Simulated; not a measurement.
# Os/1 ML Cr on Os(0001), fcc site, 2 substrate layers: parallel and opposed starts

Does Os/1 ML Cr on Os(0001), fcc site, 2 substrate layers prefer parallel or opposed moments?

Calculated with an electronic-structure code; PBE; plane-wave spin-polarised DFT, collinear, PAW, relaxation of atoms; PAW set soft_1.

## (1) The starting structure

The cell holds 4 atoms: 3 Os and 1 Cr. Cell: a = 2.734 Å, b = 2.734 Å, c = 20.410 Å, α = 90.0°, β = 90.0°, γ = 120.0°. pseudomorphic film on the measured substrate lattice, hard-sphere layer spacings, unrelaxed, 14 A of vacuum. Vacuum lies along c.

## (2) Coarse relaxation

The atoms that the input leaves free are moved downhill until their forces fall under the threshold; the cell stays fixed.

input.yaml

```yaml
crystal:
  lattice:
    - [2.7341, 0.0, 0.0]
    - [-1.36705, 2.3678, 0.0]
    - [0.0, 0.0, 20.409606]
  atoms:
    - { symbol: Os, position: [0.0, 0.0, 0.342976] }
    - { symbol: Os, position: [0.666667, 0.333333, 0.448801] }
    - { symbol: Cr, position: [0.333333, 0.666667, 0.552913], spin: 2.5 }
    - { symbol: Os, position: [0.0, 0.0, 0.657024] }
magnetization:
  spin_polarized: true
kpoints:
  mp_grid: { grid: [10, 10, 1] }
hamiltonian:
  xc: pbe
  pseudopotentials: { kind: paw, paw: { folder: soft_1 } }
scf:
  occupations: { method: fermi_dirac, width: 0.05 }
  lower_state_search: "off"
relax:
  adjacent_minimum: "off"
  f_tol: 0.05
  max_steps: 40
```

Command:

```bash
dft run input.yaml --threads 4 --pin off --max-ram 8192MiB --backend cpu --events-out ev --progress --plain --runs-dir out
```

Numbers of over 12 decimals in the logs are rounded to 6 here.

Log:

```text
Warning: the atoms were moved onto the symmetric positions of the space group found under crystal.symmetry.tolerance 1.0e-5 (fractional; no operation is sought that the atoms, as they stand in a round, miss by more than twice it, and no atom is moved by as much as it), and the run uses the moved positions. Before a round's move an operation carried an atom to 2.73e-6 Å from where it should land, the largest such dist [...]
Engine: dft, aarch64-unknown-linux-gnu
Pseudopotentials: kind: paw
Pseudopotential: Os, paw, valence charge 16, recommended cutoff 420 eV (normal), soft_1/Os.paw
Pseudopotential: Cr, paw, valence charge 14, recommended cutoff 420 eV (normal), soft_1/Cr.paw
Functional definition: PBE
  parameter kappa = 0.804
  parameter beta = 0.066725
  exchange = pbe_x(kappa = kappa, mu = beta*pi^2/3)
  correlation = pbe_c(beta = beta)
Crystal: 4 atoms, lattice volume = 132.128 Å³
Basis set: ecut = 420 eV, 2607 PW (Γ), exchange–correlation on 40×40×288 points (8 copies of the dense FFT grid, shifted against one another)
Bands: 39, of which v1, the nominal top of the filled ones, is band 31 counted from 1 (30 counted from 0)
Symmetry: 6 space group operations
Space group: P3m1 (ITA 156), of the structure as read, at distance tolerance 5.1e-5 Å
Magnetic group: BNS 156.49 (UNI 1279), of the structure as read, at distance tolerance 5.1e-5 Å
k-points: 14 of 100 (time reversal used)
Non-local potential: Os, projectors of the file, l = 0: 3, l = 1: 2, l = 2: 2, l = 3: 1
Non-local potential: Cr, projectors of the file, l = 0: 3, l = 1: 2, l = 2: 3, l = 3: 1
PAW form: soft (Blöchl's): semilocal exchange-correlation on the pseudo side does not see the compensation charge
PAW one-centre angular grid: Os, 590 points (default); XC on 64 Gauss nodes
PAW one-centre angular grid: Cr, 590 points (default); XC on 64 Gauss nodes
Initial density: superposition of atomic densities (neutral atoms: chi_scale 0, normalization atom)
Starting moments: Σ|m| = 2.5 μB on 1 of 4 sites
Initial wavefunctions: pseudopotential atomic-orbital guess
Functional: x = pbe(κ = 0.804, μ = 0.219515), c = pbe(β = 0.066725)
SCF iter   1: F=—  HF=-37536.549931 eV  |F-HF|=—  |Δ(HF+E_count)|=         —  Δρ=1.20e-1 (↑1.20e-1 ↓3.35e-2)  dr2=4.89e1  dr2_m=2.98e0  M=0.929 μB ∫|m|=1.367 μB  β_m=0.30  ethr=3.10e-3  ⟨swp⟩=8.4  Hψ=4864  notcnv=0
preconditioner: auto → LDOS  [metal: Δε(μ)=0.018 eV  Ē_g=5.837 eV  σ=0.050 eV  W_gap=0.09  n_scr=14 (ndim 8)  ℏωp=17.7 eV  f_vac=0.500  D(μ)=3.05/eV (n_scr^D=12)]
spin=Collinear: LDOS preconditioning applied to the charge; magnetization (m = ρ↑ − ρ↓) channel mixes plain (no charge-response kernel on spin).
SCF iter   2: F=—  HF=-37532.943325 eV  |F-HF|=—  |Δ(HF+E_count)|=    3.61e0  Δρ=4.53e-2 (↑4.53e-2 ↓1.61e-2)  dr2=5.30e0  dr2_m=7.58e-1  M=1.089 μB ∫|m|=1.606 μB  β_m=0.30  ethr=3.10e-3  ⟨swp⟩=3.0  Hψ=2471  notcnv=0  defer=37
SCF iter   3: F=—  HF=-37532.661637 eV  |F-HF|=—  |Δ(HF+E_count)|=   2.82e-1  Δρ=2.30e-2 (↑1.05e-2 ↓2.30e-2)  dr2=1.94e0  dr2_m=2.52e-1  M=1.120 μB ∫|m|=1.685 μB  β_m=0.30  ethr=3.10e-3  ⟨swp⟩=2.9  Hψ=1731  notcnv=0  defer=37
SCF iter   4: F=—  HF=-37532.688455 eV  |F-HF|=—  |Δ(HF+E_count)|=   2.68e-2  Δρ=2.21e-2 (↑2.21e-2 ↓1.23e-2)  dr2=6.31e-1  dr2_m=3.12e-1  M=0.889 μB ∫|m|=1.532 μB  β_m=0.30  ethr=3.10e-3  ⟨swp⟩=2.7  Hψ=1578  notcnv=0  defer=21
SCF iter   5: F=—  HF=-37532.680977 eV  |F-HF|=—  |Δ(HF+E_count)|=   7.48e-3  Δρ=1.55e-2 (↑8.98e-3 ↓1.55e-2)  dr2=2.27e-1  dr2_m=1.76e-1  M=0.830 μB ∫|m|=1.492 μB  β_m=0.30  ethr=1.02e-3  ⟨swp⟩=2.4  Hψ=1674  notcnv=0  defer=21
SCF iter   6: F=—  HF=-37532.702465 eV  |F-HF|=—  |Δ(HF+E_count)|=   2.15e-2  Δρ=1.24e-2 (↑1.24e-2 ↓1.09e-2)  dr2=1.31e-2  dr2_m=1.64e-1  M=0.696 μB ∫|m|=1.399 μB  β_m=0.30  ethr=3.67e-4  ⟨swp⟩=2.4  Hψ=1453  notcnv=0  defer=20
[...]
SCF iter  22: F=-37532.821773 eV  HF=-37532.821774 eV  |F-HF|=9.37e-7  |Δ(HF+E_count)|=   4.15e-7  Δρ=1.60e-5 (↑1.23e-5 ↓1.60e-5)  dr2=1.11e-6  dr2_m=7.88e-8  M=-0.001 μB ∫|m|=0.001 μB  β_m=0.80  ethr=5.55e-9  ⟨swp⟩=1.5  Hψ=2415  notcnv=0
SCF iter  23: F=-37532.821774 eV  HF=-37532.821774 eV  |F-HF|=6.77e-9  |Δ(HF+E_count)|=   1.41e-7  Δρ=2.61e-6 (↑2.61e-6 ↓2.41e-6)  dr2=2.34e-8  dr2_m=4.06e-9  M=-0.000 μB ∫|m|=0.000 μB  ethr=1.78e-9  ⟨swp⟩=1.1  Hψ=2684  notcnv=0
WARN: the starting moments were not kept: the SCF closed with an absolute magnetisation of 2.6e-4 μB, where they sum to 2.5 μB in size (1 site). That is at most 0.1 of that sum. Measured as dr2_m measures the in/out step, that magnetisation stands 1.3e-8 eV from none, at or under the dr2_threshold of 6.3e-5 eV: it is no larger than a step whose dr2_m would equal this threshold. The system may hold no moment; this SCF [...]
SCF 1 converged in 23 iterations: F = -37532.821774 eV  dr2 = 2.34e-8
[...]
relax step   1: F+E_penalty+E_count = -37532.82177442 eV  Δ(F+E_penalty+E_count) = +0.000e0 eV  max|allowed force component| = 1.822e0 eV/Å  Δτ_max = 0.0000 Å  (23 SCF iters, dr2 threshold 6.25e-5 eV, accepted)
[...]
relax step   2: F+E_penalty+E_count = -37532.94246536 eV  Δ(F+E_penalty+E_count) = -1.207e-1 eV  max|allowed force component| = 1.129e0 eV/Å  Δτ_max = 0.1880 Å  (10 SCF iters, dr2 threshold 1.00e-4 eV, accepted)
[...]
relax step   4: F+E_penalty+E_count = -37532.99745743 eV  Δ(F+E_penalty+E_count) = -3.739e-3 eV  max|allowed force component| = 1.428e-1 eV/Å  Δτ_max = 0.0238 Å  (10 SCF iters, dr2 threshold 6.74e-6 eV, accepted)
[...]
relax step   5: F+E_penalty+E_count = -37532.99807323 eV  Δ(F+E_penalty+E_count) = -6.158e-4 eV  max|allowed force component| = 1.017e-3 eV/Å  Δτ_max = 0.0070 Å  (11 SCF iters, accepted)
NSCF: frozen V_eff on 14 k-points
the search or the solves at the SCF's close seem to have found levels that the self-consistency loop had missed (the run counts 2). By its estimate they hold under 1e-12 electrons; where the run keeps them, the occupations were computed again with them
SCF converged after 11 iterations
Magnetization: -0.0000 μB (31.0000 up, 31.0000 down)
Absolute magnetization: 0.0000 μB (∫|ρ↑−ρ↓|, with the PAW one-centre terms)
Spin contamination: 0.0000 ħ² per cell (⟨S²⟩ above its minimum at these occupations)
Per-site moments (μB) at R_I (Å): [(4.041989139075941e-6, 1.084278), (1.4277208514780968e-6, 1.084278), (-1.3991228559803987e-5, 1.034612), (5.575333537509061e-6, 1.034612)]
Free energy (F): -37532.998073 eV
Harris-Foulkes:  -37532.998073 eV  (|F-HF|=1.60e-10)
Internal energy: -37532.968160 eV  (E = F + TS)
E sigma→0 (E₀):  -37532.983117 eV
Entropy (-TS):   -0.029913 eV (-7.478 meV/atom)
Fermi energy:    6.993905 eV
--- Per-component energies (eV) ---
  E_band       = -1402.715493
  E_kinetic    = 1769.203333
  E_local      = -67949.611854  (includes V_loc(G=0)·N_el)
  E_nonlocal   = 632.502127
  E_hartree    = 33021.605503
  E_xc         = -812.956742
  E_vxc        = -880.030463  (∫ρ·V_xc dr)
  E_paw        = -28359.516124  (= ΣΔE_a)
  E_vpaw       = -1017.991983  (= ΣTr[D̂ρ^β])
  E_aug_tail   = 0.002295  (compensation charges beyond the density's cutoff)
  E_ewald      = 24165.803301
  E_smearing   = -0.029913  (= −TS)
  E_closure    = 0.000000  (closes the sum)
  Σ components = -37532.998073   (vs F -37532.998073, Δ=0.00e0)
--- Forces (eV/Å), atoms counted from 1 ---
  atom   1  Os     0.00000000     0.00000000     0.00033896
  atom   2  Os     0.00000000     0.00000000     0.00046142
  atom   3  Cr    -0.00000000     0.00000000    -0.00101370
  atom   4  Os     0.00000000     0.00000000     0.00022501
  max |Σ_I F_I| component: 1.17e-5 eV/Å
--- Band table (eV; the first three rows and the last of 28) ---
  k-point 0 ↑: bands = [... 27 lower, 4.7845, 5.8865, 5.9123, 5.9123, 6.7463, 7.0061, 7.0061, 7.6630, ... 4 higher]
  k-point 1 ↑: bands = [... 27 lower, 5.0973, 5.5430, 6.0190, 6.0749, 6.1905, 6.7819, 6.8193, 7.2298, ... 4 higher]
  k-point 2 ↑: bands = [... 27 lower, 5.4265, 5.5184, 5.8664, 6.2617, 6.3751, 6.6016, 6.8234, 7.2598, ... 4 higher]
  k-point 13 ↓: bands = [... 27 lower, 4.7589, 5.4625, 6.8682, 7.0624, 7.8639, 8.0151, 8.5653, 8.8706, ... 4 higher]
--- Relaxed structure (5 steps of the walk, 5 accepted, 0 SCFs on fresh bases) ---
  F+E_penalty+E_count = -37532.99807323 eV   max|allowed force component| = 1.017e-3 eV/Å
  atoms:
    - { symbol: Os, position: [0, 0, 0.345152] }
    - { symbol: Os, position: [0.666667, 0.333333, 0.448133] }
    - { symbol: Cr, position: [0.333333, 0.666667, 0.556465] }
    - { symbol: Os, position: [0, 0, 0.651964] }
```

Wall time 22 s (4 threads of Arm Neoverse V2, shared host); peak memory 0.47 GiB.

Step by step:

| step | energy less that of the first step (eV) | largest force component (eV/Å) |
| --- | --- | --- |
| 1 | 0.0000 | 1.8221 |
| 2 | -0.1207 | 1.1294 |
| 3 | -0.1719 | 0.3045 |
| 4 | -0.1757 | 0.1428 |
| 5 | -0.1763 | 0.0010 |

The run keeps the 6 symmetry operations that it works with, so distortions that break them were not tested.

The atoms that moved most (Å):

| atom | dx | dy | dz | length |
| --- | --- | --- | --- | --- |
| Os4 | 0.000 | 0.000 | -0.103 | 0.103 |
| Cr3 | 0.000 | 0.000 | 0.072 | 0.072 |
| Os1 | 0.000 | 0.000 | 0.044 | 0.044 |
| Os2 | 0.000 | 0.000 | -0.014 | 0.014 |

Final coordinates:

```xyz
4
Lattice="2.7341 0.0000 0.0000 -1.3670 2.3678 0.0000 0.0000 0.0000 20.4096" Properties=species:S:1:pos:R:3
Os    0.0000    0.0000    7.0444
Os    1.3670    0.7893    9.1462
Cr    0.0000    1.5785   11.3572
Os    0.0000    0.0000   13.3063
```

The relaxation ends 44 meV an atom lower, with a largest force component of 0.0010 eV/Å.

## (3) Relaxing the structure

The relaxation goes on from the geometry reached so far.

input.yaml, the sections that differ from step 2:

```yaml
crystal:
  lattice:
    - [2.73409997, 0.0, 0.0]
    - [-1.36704998, 2.36780003, 0.0]
    - [0.0, 0.0, 20.409606]
  atoms:
    - { symbol: Os, position: [0.0, 0.0, 0.34515227] }
    - { symbol: Os, position: [0.66666667, 0.33333333, 0.44813271] }
    - { symbol: Cr, position: [0.33333333, 0.66666667, 0.55646458], spin: 2.5 }
    - { symbol: Os, position: [0.0, 0.0, 0.65196444] }
kpoints:
  mp_grid: { grid: [14, 14, 1] }
relax:
  adjacent_minimum: "off"
  f_tol: 0.01
  max_steps: 60
# magnetization, hamiltonian, scf: as in step 2
```

Log:

```text
[...]
Crystal: 4 atoms, lattice volume = 132.128 Å³
Basis set: ecut = 420 eV, 2607 PW (Γ), exchange–correlation on 40×40×288 points (8 copies of the dense FFT grid, shifted against one another)
Bands: 39, of which v1, the nominal top of the filled ones, is band 31 counted from 1 (30 counted from 0)
Symmetry: 6 space group operations
[...]
k-points: 24 of 196 (time reversal used)
[...]
Starting moments: Σ|m| = 2.5 μB on 1 of 4 sites
[...]
SCF iter   1: F=—  HF=-37536.659070 eV  |F-HF|=—  |Δ(HF+E_count)|=         —  Δρ=1.16e-1 (↑1.16e-1 ↓3.23e-2)  dr2=4.25e1  dr2_m=2.84e0  M=1.004 μB ∫|m|=1.381 μB  β_m=0.30  ethr=3.10e-3  ⟨swp⟩=8.5  Hψ=8622  notcnv=0
[...]
SCF iter  23: F=-37533.003482 eV  HF=-37533.003482 eV  |F-HF|=2.40e-8  |Δ(HF+E_count)|=   3.84e-9  Δρ=2.38e-6 (↑1.97e-6 ↓2.38e-6)  dr2=2.60e-8  dr2_m=1.29e-9  M=-0.000 μB ∫|m|=0.000 μB  ethr=1.08e-10  ⟨swp⟩=1.6  Hψ=4310  notcnv=0
[...]
SCF 1 converged in 23 iterations: F = -37533.003482 eV  dr2 = 2.60e-8
[...]
relax step   1: F+E_penalty+E_count = -37533.00348168 eV  Δ(F+E_penalty+E_count) = +0.000e0 eV  max|allowed force component| = 1.774e-1 eV/Å  Δτ_max = 0.0000 Å  (23 SCF iters, dr2 threshold 2.50e-6 eV, accepted)
[...]
relax step   2: F+E_penalty+E_count = -37533.00342010 eV  Δ(F+E_penalty+E_count) = +6.158e-5 eV  max|allowed force component| = 1.801e-1 eV/Å  Δτ_max = 0.0213 Å  (8 SCF iters, dr2 threshold 1.97e-6 eV, rejected (line search))
[...]
relax step   4: F+E_penalty+E_count = -37533.00341819 eV  Δ(F+E_penalty+E_count) = +6.352e-5 eV  max|allowed force component| = 1.802e-1 eV/Å  Δτ_max = 0.0214 Å  (9 SCF iters, dr2 threshold 1.97e-6 eV, rejected (line search))
[...]
relax step   5: F+E_penalty+E_count = -37533.00488482 eV  Δ(F+E_penalty+E_count) = -1.403e-3 eV  max|allowed force component| = 6.531e-3 eV/Å  Δτ_max = 0.0085 Å  (9 SCF iters, accepted)
NSCF: frozen V_eff on 24 k-points
[...]
SCF converged after 9 iterations
Magnetization: 0.0000 μB (31.0000 up, 31.0000 down)
Absolute magnetization: 0.0000 μB (∫|ρ↑−ρ↓|, with the PAW one-centre terms)
[...]
Per-site moments (μB) at R_I (Å): [(7.732491958547104e-6, 1.088782), (3.170197553853798e-6, 1.088782), (-1.8707587552150456e-5, 1.033018), (8.21635604967733e-6, 1.033018)]
Free energy (F): -37533.004885 eV
[...]
Internal energy: -37532.964135 eV  (E = F + TS)
E sigma→0 (E₀):  -37532.984510 eV
Entropy (-TS):   -0.040750 eV (-10.188 meV/atom)
Fermi energy:    7.018806 eV
[...]
--- Forces (eV/Å), atoms counted from 1 ---
  atom   1  Os     0.00000000    -0.00000000    -0.00306126
  atom   2  Os    -0.00000000     0.00000000     0.00569367
  atom   3  Cr    -0.00000000    -0.00000000     0.00389374
  atom   4  Os    -0.00000000     0.00000000    -0.00653311
  max |Σ_I F_I| component: 6.96e-6 eV/Å
--- Band table (eV; the first three rows and the last of 48) ---
  k-point 0 ↑: bands = [... 27 lower, 4.7966, 5.8896, 5.9105, 5.9105, 6.7359, 7.0162, 7.0162, 7.6765, ... 4 higher]
  k-point 1 ↑: bands = [... 27 lower, 4.9582, 5.6877, 5.9647, 6.0812, 6.3306, 6.9036, 6.9314, 7.3553, ... 4 higher]
  k-point 2 ↑: bands = [... 27 lower, 5.2319, 5.4127, 5.8216, 6.1271, 6.2627, 6.5810, 6.7365, 7.1965, ... 4 higher]
  k-point 23 ↓: bands = [... 27 lower, 4.8361, 5.4777, 6.8144, 7.1289, 7.9037, 8.0981, 8.6176, 8.7990, ... 4 higher]
--- Relaxed structure (5 steps of the walk, 3 accepted, 0 SCFs on fresh bases) ---
  F+E_penalty+E_count = -37533.00488482 eV   max|allowed force component| = 6.531e-3 eV/Å
  atoms:
    - { symbol: Os, position: [0, 1.322892593454962e-19, 0.344738] }
    - { symbol: Os, position: [0.666667, 0.333333, 0.448386] }
    - { symbol: Cr, position: [0.333333, 0.666667, 0.556667] }
    - { symbol: Os, position: [0, 0, 0.651923] }
```

Run time: 33 s. Hardware: 4 threads; peak memory 0.53 GiB; 2.2 min of CPU time.

The steps of the relaxation:

| step | energy less that of the first step (eV) | largest force component (eV/Å) |
| --- | --- | --- |
| 1 | 0.0000 | 0.1774 |
| 2 | 0.0001 | 0.1801 |
| 3 | 0.0000 | 0.1775 |
| 4 | 0.0001 | 0.1802 |
| 5 | -0.0014 | 0.0065 |

Relaxation steps 2, 4 were tried and not accepted.

Forces are held to the 6 operations that the run works with; a distortion that breaks them can't arise in this run.

Final coordinates:

```xyz
4
Lattice="2.7341 0.0000 0.0000 -1.3670 2.3678 0.0000 0.0000 0.0000 20.4096" Properties=species:S:1:pos:R:3
Os    0.0000    0.0000    7.0360
Os    1.3670    0.7893    9.1514
Cr    0.0000    1.5785   11.3614
Os    0.0000    0.0000   13.3055
```

The relaxation ends 0.4 meV an atom lower, with a largest force component of 0.0065 eV/Å.

[end of part 1 of 2]

[Logs and program files are shortened in this print: banners, set-up blocks, solver, clock and traceback lines can be left out without a mark of their own.]

[Logs are printed without paths, hosts, clocks, repeated set-up lines and the standing remarks that a program may print on its own settings, such as how far it seeks lower states.]

[Hosts, paths, dates, database ids (printed as entryN), source tags and the programs' standing remarks are cut or masked in the printed files.]

[Where a cell is said to come from a database of computed structures, the database is the Materials Project.]
